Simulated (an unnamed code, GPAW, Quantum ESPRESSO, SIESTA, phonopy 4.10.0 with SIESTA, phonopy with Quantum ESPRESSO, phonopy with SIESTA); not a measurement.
# TlW (Pm-3m): zone-centre modes from displaced atoms, part 2 of 2

Aim: the zone-centre modes of TlW (Pm-3m) from the forces on displaced atoms, in more than one program.

Quantum ESPRESSO 7.5; DFT LDA, scalar-relativistic, plane waves, JTH PAW pseudopotentials (first level; the others are named where they enter).

So far, highest optical zone-centre mode (no LO-TO term) (cm⁻¹): step 5 (from forces to phonons, Quantum ESPRESSO LDA (own cell)) 171.

The structure was built from a prototype and need not be the compound's stable phase.

## Step 7: From forces to phonons, SIESTA LDA TZP

Level of this step: DFT LDA, numerical atomic orbitals (TZP), PseudoDojo norm-conserving pseudopotentials converted to PSML (phonopy 4.10.0 with SIESTA).

File phonons.py:

```python
import numpy as np
import phonopy

ph = phonopy.load('phonopy_disp.yaml', produce_fc=False, is_nac=False)
f = np.load('forces.npy')
ph.forces = f - f.mean(axis=1, keepdims=True)
ph.produce_force_constants()
ph.symmetrize_force_constants()
ph.run_qpoints([[0, 0, 0]])
print('THz', np.round(ph.qpoints.frequencies[0], 3))
ph.set_irreps([0, 0, 0], degeneracy_tolerance=0.05)
ph.show_irreps()
```

On the command line:

```console
> python phonons.py
```

The program printed:

```text
THz [-0.     0.     0.     5.345  5.345  5.345]

-------------------------------
  Irreducible representations
-------------------------------
q-point: [0. 0. 0.]
Point group: m-3m
Point group at q-point: m-3m

Original rotation matrices:

     1         2         3         4         5         6
 --------  --------  --------  --------  --------  --------
  1  0  0  -1  0  0   0 -1  0   0  1  0  -1  0  0   1  0  0
  0  1  0   0 -1  0   1  0  0  -1  0  0   0 -1  0   0  1  0
  0  0  1   0  0 -1   0  0  1   0  0 -1   0  0  1   0  0 -1

     7         8         9        10        11        12
 --------  --------  --------  --------  --------  --------
  0  1  0   0 -1  0   1  0  0  -1  0  0   0 -1  0   0  1  0
 -1  0  0   1  0  0   0 -1  0   0  1  0  -1  0  0   1  0  0
  0  0  1   0  0 -1   0  0 -1   0  0  1   0  0 -1   0  0  1

    13        14        15        16        17        18
 --------  --------  --------  --------  --------  --------
 -1  0  0   1  0  0   0  1  0   0 -1  0   0  0  1   0  0 -1
  0  1  0   0 -1  0   1  0  0  -1  0  0   1  0  0  -1  0  0
  0  0 -1   0  0  1   0  0 -1   0  0  1   0  1  0   0 -1  0

    19        20        21        22        23        24
 --------  --------  --------  --------  --------  --------
  0  0  1   0  0 -1   0  0  1   0  0 -1   0  0  1   0  0 -1
  0 -1  0   0  1  0  -1  0  0   1  0  0   0  1  0   0 -1  0
  1  0  0  -1  0  0   0 -1  0   0  1  0  -1  0  0   1  0  0

    25        26        27        28        29        30
 --------  --------  --------  --------  --------  --------
  0  0 -1   0  0  1   0  0 -1   0  0  1   0  0 -1   0  0  1
  1  0  0  -1  0  0   0 -1  0   0  1  0  -1  0  0   1  0  0
  0 -1  0   0  1  0  -1  0  0   1  0  0   0  1  0   0 -1  0

    31        32        33        34        35        36
 --------  --------  --------  --------  --------  --------
  0  0 -1   0  0  1   0  1  0   0 -1  0   1  0  0  -1  0  0
[...]
37        38        39        40        41        42
 --------  --------  --------  --------  --------  --------
[...]
43        44        45        46        47        48
 --------  --------  --------  --------  --------  --------
[...]
Transformation matrix:

 1.000  0.000  0.000
 0.000  1.000  0.000
 0.000  0.000  1.000

Rotation matrices after transformation matrix:

     E         i        C4        S4       C4^2       sgh
 --------  --------  --------  --------  --------  --------
[...]
C4        S4       C4^2       sgh       C2        sgd
 --------  --------  --------  --------  --------  --------
[...]
C4^2       sgh       C2        sgd       C3        S6
 --------  --------  --------  --------  --------  --------
[...]
C2        sgd       C3        S6        C4        S4
 --------  --------  --------  --------  --------  --------
[...]
C3        S6        C2        sgd       C3        S6
 --------  --------  --------  --------  --------  --------
[...]
C4        S4        C3        S6        C4        S4
 --------  --------  --------  --------  --------  --------
[...]
0  1  0   0 -1  0   0  0  1   0  0 -1   0  0  1   0  0 -1
  1  0  0  -1  0  0   1  0  0  -1  0  0   0 -1  0   0  1  0

    C3        S6        C2        sgd       C3        S6
 --------  --------  --------  --------  --------  --------
  0 -1  0   0  1  0  -1  0  0   1  0  0   0 -1  0   0  1  0
  0  0  1   0  0 -1   0  0  1   0  0 -1   0  0 -1   0  0  1
 -1  0  0   1  0  0   0  1  0   0 -1  0   1  0  0  -1  0  0

    C2        sgd       C3        S6        C4        S4
 --------  --------  --------  --------  --------  --------
 -1  0  0   1  0  0   0  1  0   0 -1  0   1  0  0  -1  0  0
  0  0 -1   0  0  1   0  0 -1   0  0  1   0  0 -1   0  0  1
  0 -1  0   0  1  0  -1  0  0   1  0  0   0  1  0   0 -1  0

Character table:

  1 (   0.000): T1u
    ( 3,   0.0) ( 3, 180.0) ( 1,   0.0) ( 1, 180.0) ( 1, 180.0) ( 1,   0.0)
    ( 1,   0.0) ( 1, 180.0) ( 1, 180.0) ( 1,   0.0) ( 1, 180.0) ( 1,   0.0)
    ( 1, 180.0) ( 1,   0.0) ( 1, 180.0) ( 1,   0.0) ( 0,   0.0) ( 0,   0.0)
    ( 1, 180.0) ( 1,   0.0) ( 0,   0.0) ( 0,   0.0) ( 1,   0.0) ( 1, 180.0)
    ( 0,   0.0) ( 0,   0.0) ( 1, 180.0) ( 1,   0.0) ( 0,   0.0) ( 0,   0.0)
    ( 1,   0.0) ( 1, 180.0) ( 0,   0.0) ( 0,   0.0) ( 1,   0.0) ( 1, 180.0)
    ( 0,   0.0) ( 0,   0.0) ( 1, 180.0) ( 1,   0.0) ( 0,   0.0) ( 0,   0.0)
    ( 1, 180.0) ( 1,   0.0) ( 0,   0.0) ( 0,   0.0) ( 1,   0.0) ( 1, 180.0)

  4 (   5.345): T1u
    ( 3,   0.0) ( 3, 180.0) ( 1,   0.0) ( 1, 180.0) ( 1, 180.0) ( 1,   0.0)
    ( 1,   0.0) ( 1, 180.0) ( 1, 180.0) ( 1,   0.0) ( 1, 180.0) ( 1,   0.0)
    ( 1, 180.0) ( 1,   0.0) ( 1, 180.0) ( 1,   0.0) ( 0,   0.0) ( 0,   0.0)
    ( 1, 180.0) ( 1,   0.0) ( 0,   0.0) ( 0,   0.0) ( 1,   0.0) ( 1, 180.0)
    ( 0,   0.0) ( 0,   0.0) ( 1, 180.0) ( 1,   0.0) ( 0,   0.0) ( 0,   0.0)
    ( 1,   0.0) ( 1, 180.0) ( 0,   0.0) ( 0,   0.0) ( 1,   0.0) ( 1, 180.0)
    ( 0,   0.0) ( 0,   0.0) ( 1, 180.0) ( 1,   0.0) ( 0,   0.0) ( 0,   0.0)
    ( 1, 180.0) ( 1,   0.0) ( 0,   0.0) ( 0,   0.0) ( 1,   0.0) ( 1, 180.0)
```

Numbers from this step:

| Quantity | Value |
| --- | --- |
| highest optical zone-centre mode (no LO-TO term) | 178.3 cm⁻¹ |
| lowest optical zone-centre mode | 178.3 cm⁻¹ |

No LO-TO term; unit eigenvectors of the mass-weighted matrix. The modes at Γ (shares of kinetic energy by element, %):

```csv
mode,frequency (cm⁻¹),symmetry,Tl %,W %
1,0.0,T1u,53,47
2,0.0,T1u,53,47
3,0.0,T1u,53,47
4,178.3,T1u,47,53
5,178.3,T1u,47,53
6,178.3,T1u,47,53
```

The highest optical mode goes from 171 cm⁻¹ in the first level to 178 cm⁻¹ in the same cell.

## Step 8: The two compared: Quantum ESPRESSO LDA JTH PAW 40 (own cell) and SIESTA LDA TZP

Both runs label their modes, so like is set beside like.

The SIESTA run has an energy shift of 0.01 Ry.

Numbers from this step:

```yaml
root_mean_square_difference: 7.32 cm⁻¹
largest_difference: 7.32 cm⁻¹
```

Optical modes, paired by symmetry label. Frequencies side by side, by row:

```csv
q (reciprocal lattice),mode,Quantum ESPRESSO LDA JTH PAW 40 (own cell) (cm⁻¹),SIESTA LDA TZP (cm⁻¹)
0 0 0,4,171,178.3
0 0 0,5,171,178.3
0 0 0,6,171,178.3
```

The largest difference on the solved modes is 7.3 cm⁻¹, 4.3 % of the first level's highest frequency, on a mode that goes from 171 to 178 cm⁻¹.

## Step 9: Displaced cells, GPAW LDA dzp

Atomic orbitals (dzp) on a grid make a smaller and less complete basis than plane waves.

This step: DFT LDA, scalar-relativistic, numerical atomic orbitals (dzp), GPAW PAW setups (GPAW 26.7.0).

File forces.py:

```python
import os
import numpy as np
from ase.io import read, write
from gpaw import GPAW, FermiDirac
from glob import glob
from ase.parallel import parprint, world

def calculator(label):
    return GPAW(mode='lcao', basis='dzp', h=0.14, xc='LDA', kpts={'size': (12, 12, 12), 'gamma': True},
                occupations=FermiDirac(0.1), convergence={'density': 1e-7}, maxiter=200, txt=label + '.txt')

forces = []
for name in sorted(glob('POSCAR-*')):
    atoms = read(name, format='vasp')
    atoms.calc = calculator(name.replace('POSCAR', 'disp'))
    forces.append(atoms.get_forces())
    parprint(name, 'energy', round(atoms.get_potential_energy(), 6), 'eV  largest force', round(float(abs(forces[-1]).max()), 5), 'eV/A', flush=True)
if world.rank == 0:
    np.save('forces.npy', np.array(forces))
```

File POSCAR:

```
Tl W 
 1.0000000000000000
     3.2871166000000009    0.0000000000000000    0.0000000000000000
     0.0000000000000000    3.2871166000000009    0.0000000000000000
     0.0000000000000000    0.0000000000000000    3.2871166000000009
 Tl  W  
   1   1
Direct
  0.0000000000000000  0.0000000000000000  0.0000000000000000
  0.5000000000000000  0.5000000000000000  0.5000000000000000
```

File displace.py:

```python
import phonopy
from phonopy.interface.calculator import read_crystal_structure, write_supercells_with_displacements

cell, info = read_crystal_structure('POSCAR', interface_mode='vasp')
ph = phonopy.Phonopy(cell, supercell_matrix=[1, 1, 1], primitive_matrix='P')
ph.generate_displacements(distance=0.03)
write_supercells_with_displacements('vasp', ph.supercell, ph.supercells_with_displacements)
ph.save('phonopy_disp.yaml')
print(len(ph.supercells_with_displacements), 'displaced supercells of', len(ph.supercell), 'atoms')
```

On the command line:

```console
> python displace.py
> mpirun -n 4 gpaw python forces.py
```

The program printed:

```text

```

The run was cut off at its time limit.

The time allotted to this level ran out, so this level gives no phonons.

## Step 10: Forces on displaced atoms, SIESTA LDA DZP

Strictly confined atomic orbitals (DZP) keep the basis small; forces then carry an error of the basis and a ripple from the real-space grid.

This step: DFT LDA, numerical atomic orbitals (DZP), PseudoDojo norm-conserving pseudopotentials converted to PSML (SIESTA 5.4.2).

File forces.py:

```python
import os
import numpy as np
from ase.io import read, write
from ase.units import Rydberg
from ase.calculators.siesta import Siesta
from ase.calculators.siesta.parameters import Species
from glob import glob

def calculator(label):
    return Siesta(label='siesta', directory=label, command='mpirun -n 4 siesta < PREFIX.fdf > PREFIX.out', xc='PW92', basis_set='DZP',
                  energy_shift=0.002 * Rydberg, mesh_cutoff=800 * Rydberg, spin='non-polarized', pseudo_path=os.path.abspath('pseudo'), symlink_pseudos=True,
                  species=[Species(symbol=e, basis_set='DZP', pseudopotential=e + '.psml') for e in ['Tl', 'W']],
                  fdf_arguments={'kgrid.MonkhorstPack': ['12 0 0 0.0', '0 12 0 0.0', '0 0 12 0.0'], 'SCF.DM.Tolerance': 1e-6, 'MaxSCFIterations': 200, 'SCF.MustConverge': True,
                                 'ElectronicTemperature': '0.1 eV', 'SCF.Mixer.Weight': 0.2, 'SCF.Mixer.History': 8, 'Diag.ParallelOverK': True,
                                 'Grid.CellSampling': ['0.5 0.5 0.0', '0.5 0.0 0.5', '0.0 0.5 0.5']})

forces = []
for name in sorted(glob('POSCAR-*')):
    atoms = read(name, format='vasp')
    atoms.calc = calculator(name.replace('POSCAR', 'disp'))
    forces.append(atoms.get_forces())
    print(name, 'energy', round(atoms.get_potential_energy(), 6), 'eV  largest force', round(float(abs(forces[-1]).max()), 5), 'eV/A', flush=True)
np.save('forces.npy', np.array(forces))
```

POSCAR is that of step 9.

displace.py is that of step 9.

On the command line:

```console
> python displace.py
> python forces.py
```

The program printed:

```text
POSCAR-001 energy -3713.931236 eV  largest force 0.33989 eV/A
POSCAR-002 energy -3713.931236 eV  largest force 0.33979 eV/A
```

Numbers from this step:

| Item | Value |
| --- | --- |
| net force left over, by displaced cell | 1.80e-4, 6.70e-4 eV/Å |

The largest force component is 0.34 eV/Å.

## Step 11: Force constants by phonopy, SIESTA LDA DZP

phonons.py is that of step 7.

On the command line:

```console
> python phonons.py
```

The program printed:

```text
THz [-0.     0.     0.     5.347  5.347  5.347]

-------------------------------
  Irreducible representations
-------------------------------
q-point: [0. 0. 0.]
Point group: m-3m
Point group at q-point: m-3m

Original rotation matrices:

     1         2         3         4         5         6
 --------  --------  --------  --------  --------  --------
  1  0  0  -1  0  0   0 -1  0   0  1  0  -1  0  0   1  0  0
  0  1  0   0 -1  0   1  0  0  -1  0  0   0 -1  0   0  1  0
  0  0  1   0  0 -1   0  0  1   0  0 -1   0  0  1   0  0 -1

     7         8         9        10        11        12
 --------  --------  --------  --------  --------  --------
[...]
13        14        15        16        17        18
 --------  --------  --------  --------  --------  --------
[...]
37        38        39        40        41        42
[...]
43        44        45        46        47        48
[...]
Transformation matrix:

 1.000  0.000  0.000
 0.000  1.000  0.000
 0.000  0.000  1.000

[...]
C4        S4       C4^2       sgh       C2        sgd
[...]
C4^2       sgh       C2        sgd       C3        S6
[...]
C2        sgd       C3        S6        C4        S4
[...]
C3        S6        C2        sgd       C3        S6
[...]
C4        S4        C3        S6        C4        S4
[...]
C3        S6        C2        sgd       C3        S6
 --------  --------  --------  --------  --------  --------
[...]
C2        sgd       C3        S6        C4        S4
 --------  --------  --------  --------  --------  --------
[...]
0  0 -1   0  0  1   0  0 -1   0  0  1   0  0 -1   0  0  1
  0 -1  0   0  1  0  -1  0  0   1  0  0   0  1  0   0 -1  0

Character table:

  1 (  -0.000): T1u
    ( 3,   0.0) ( 3, 180.0) ( 1,   0.0) ( 1, 180.0) ( 1, 180.0) ( 1,   0.0)
    ( 1,   0.0) ( 1, 180.0) ( 1, 180.0) ( 1,   0.0) ( 1, 180.0) ( 1,   0.0)
    ( 1, 180.0) ( 1,   0.0) ( 1, 180.0) ( 1,   0.0) ( 0,   0.0) ( 0,   0.0)
[...]
4 (   5.347): T1u
[...]
( 0,   0.0) ( 0,   0.0) ( 1, 180.0) ( 1,   0.0) ( 0,   0.0) ( 0,   0.0)
    ( 1, 180.0) ( 1,   0.0) ( 0,   0.0) ( 0,   0.0) ( 1,   0.0) ( 1, 180.0)
```

No LO-TO term; unit eigenvectors of the mass-weighted matrix. The modes at Γ (shares of kinetic energy by element, %):

```csv
mode,frequency (cm⁻¹),symmetry,Tl %,W %
1,0.0,T1u,53,47
2,0.0,T1u,53,47
3,0.0,T1u,53,47
4,178.3,T1u,47,53
5,178.3,T1u,47,53
6,178.3,T1u,47,53
```

The highest optical mode goes from 171 cm⁻¹ in the first level to 178 cm⁻¹ in the same cell.

## Step 12: Side by side: Quantum ESPRESSO LDA JTH PAW 40 (own cell) and SIESTA LDA DZP

The SIESTA run has an energy shift of 0.002 Ry.

Numbers from this step:

```yaml
root_mean_square_difference: 7.38 cm⁻¹
largest_difference: 7.38 cm⁻¹
```

Optical modes, paired by symmetry label. Frequencies side by side, by row:

```csv
q (reciprocal lattice),mode,Quantum ESPRESSO LDA JTH PAW 40 (own cell) (cm⁻¹),SIESTA LDA DZP (cm⁻¹)
0 0 0,4,171,178.3
0 0 0,5,171,178.3
0 0 0,6,171,178.3
```

The largest difference on the solved modes is 7.4 cm⁻¹, 4.3 % of the first level's highest frequency, on a mode that goes from 171 to 178 cm⁻¹.

## Step 13: The ladder

Results are set side by side.

Optical modes at the zone centre, no LO-TO term. Levels:

```csv
level,volume (Å³/atom),highest (cm⁻¹),median (cm⁻¹),lowest optical (cm⁻¹),imaginary modes
Quantum ESPRESSO LDA JTH PAW 40 (own cell),17.76,171,171,171,0
SIESTA LDA TZP,17.76,178.3,178.3,178.3,0
SIESTA LDA DZP,17.76,178.3,178.3,178.3,0
```

The highest mode spans 171.0 to 178.3 cm⁻¹ over the rows.

## Step 14: Results

```yaml
space_group_after_relaxation: Pm-3m
highest_and_lowest_optical_mode_quantum_espresso_lda_jth_paw_40_own_cell: 171 and 171 cm⁻¹
highest_and_lowest_optical_mode_siesta_lda_tzp: 178 and 178 cm⁻¹
highest_and_lowest_optical_mode_siesta_lda_dzp: 178 and 178 cm⁻¹
highest_optical_zone_centre_mode_no_lo_to_term_first_level: 171.0 cm⁻¹
```

What this shows: With Quantum ESPRESSO LDA the optical modes of TlW at the zone centre lie at 171 cm⁻¹, so it is stable at Γ. In the first level's cell, SIESTA LDA TZP misses Quantum ESPRESSO LDA JTH PAW 40 by 4.3 %, and SIESTA LDA DZP, the farthest, misses it by 4.3 % of its highest frequency (root mean square). SIESTA LDA TZP and SIESTA LDA DZP stand 0.035 % apart by the same measure, nearer to each other than either is to the first. No phonons were obtained from GPAW LDA dzp. No row of the table has an imaginary mode at the zone centre; other wavevectors were not solved. These are harmonic frequencies at zero temperature: anharmonic shifts and linewidths and thermal expansion are left out. Spin-orbit coupling is left out, which can matter for the heavy elements here. In a metal the frequencies hang on the k mesh and the smearing, most of all near Kohn anomalies. The runs are without spin polarisation, although the cell has an odd electron count or an open d or f shell, so a magnetic state was not tested. The unnamed code's run uses PAW files made for PBE under another functional. The structure is a hypothetical one, built on a prototype. The electrons are smeared by 0.1 eV in the forces, which acts like an electron temperature; in a metal or semimetal, modes can move by several per cent with it and with the k mesh.

[Host names and launcher messages were left out of these logs when they were recorded.]

[Logs are printed without paths, hosts, clocks, repeated set-up lines and the standing remarks that a program may print on its own settings, such as how far it seeks lower states.]

[Hosts, paths, dates, database ids (printed as entryN), source tags and the programs' standing remarks are cut or masked in the printed files.]
